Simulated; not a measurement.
The compound is TiO2 (1T sheet).

The cell holds 3 atoms: 1 Ti and 2 O. Its edges and angles: a = 2.958 Å, b = 2.958 Å, c = 28.557 Å, α = 90.0°, β = 90.0°, γ = 120.0°. Vacuum lies along c.

```
Ti O
1.0
     0.00000    2.09138    2.09138
     2.09138   -2.09138    0.00000
    16.48761   16.48761  -16.48761
Ti O
1 2
Cartesian
  5.3055 5.3055 -5.3055
  7.2544 5.1630 -5.1630
  5.4480 5.4480 -3.3566
```

The structure was relaxed with PBEsol. The structure was generated from a model, not taken from a measurement. The runs that relaxed it are not among those shown. The program's search for lower electronic states was switched off, so nothing shows that the state found is the lowest. PAW set soft_2, made with PBE.

A constrained-RPA run (non-magnetic PBEsol; Ti d + anion p, bands v6 to c5, 6×6×1 mesh, medium accuracy) builds 11 functions on bands 12 eV wide, with 12.0 electrons in the window. The bare on-site interaction is 19.1 eV and the bare J 0.68 eV.

Estimate U, U′ and J.

On the Ti d shell, U = 13.08 eV (68 % of the bare value), U′ = 11.93 eV, J = 0.56 eV.

The parent state is non-magnetic and the interaction static (zero frequency); U depends on the window and the orbitals, so it belongs to this model alone. A window that holds the anion p bands defines a model with explicit ligands; its U belongs to that model and is not the U of DFT+U.

The run (SCF and constrained RPA, PBEsol, TiO2, 3 atoms, k-mesh 12×12×1, cutoff 420 eV, screening k-mesh 6×6×1) took 3.8 min on 4 threads of Arm Neoverse V1, shared host.

[Paths, hosts, dates, memory and timing lines, banners, echoed tables and standing remarks are left out of the program output.]

[Logs are printed without paths, hosts, clocks, repeated set-up lines and the standing remarks that a program may print on its own settings, such as how far it seeks lower states.]

[Runs of the session that timed out or met a known fault of the program may be left out.]

[Hosts, paths, dates, database ids (printed as entryN), source tags and the programs' standing remarks are cut or masked in the printed files.]
